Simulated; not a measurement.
Records of electronic-structure calculations.

```
! title: I(V) of Mg(0001) / 4.0 Å vacuum / Zr(0001)
! method: plane-wave DFT, PBE, PAW files; density and current solved under bias between two reservoirs (Landauer), atoms on ideal sites; PAW set soft_1 (and 1 further level or step)
! program: unnamed code
! settings of one run: cutoff 420 eV, 7×7×1 k-mesh, Fermi-Dirac occupations, smearing width 0.1 eV, left face Mg(0001), right face Zr(0001), gap 4 A, plane to plane, PAW set soft 1
! cost: 2 runs, 10 min in all on 4 threads of Arm Neoverse V2, shared host (the runs of this entry)
! notes: The program’s warnings: xc potential rough in thin density.
! conductance at 0 V: 1.5e14 S/m²
! current density at -0.6 V: -9.25e13 A/m²
! current density at -0.3 V: -3.51e13 A/m²
! current density at 0.3 V: 5.01e13 A/m²
! current density at 0.6 V: 1.15e14 A/m²
! voltage drop at 0.6 V: 0.382 V
CELL_PARAMETERS angstrom
3.20927 0.00000 0.00000
-1.60464 2.77931 0.00000
0.00000 0.00000 64.93723
ATOMIC_POSITIONS crystal
Mg 0.33333 0.66667 0.10780
Mg 0.66667 0.33333 0.14791
Mg 0.33333 0.66667 0.18803
Mg 0.66667 0.33333 0.22815
Mg 0.33333 0.66667 0.26827
Mg 0.66667 0.33333 0.30839
Mg 0.33333 0.66667 0.34851
Mg 0.66667 0.33333 0.38862
Mg 0.33333 0.66667 0.42874
Mg 0.66667 0.33333 0.46886
Zr 0.66667 0.33333 0.53046
Zr 0.33333 0.66667 0.57065
Zr 0.66667 0.33333 0.61085
Zr 0.33333 0.66667 0.65104
Zr 0.66667 0.33333 0.69123
Zr 0.33333 0.66667 0.73143
Zr 0.66667 0.33333 0.77162
Zr 0.33333 0.66667 0.81182
Zr 0.66667 0.33333 0.85201
Zr 0.33333 0.66667 0.89220
```

[Logs are printed without paths, hosts, clocks, repeated set-up lines and the standing remarks that a program may print on its own settings, such as how far it seeks lower states.]

[Hosts, paths, dates, database ids (printed as entryN), source tags and the programs' standing remarks are cut or masked in the printed files.]
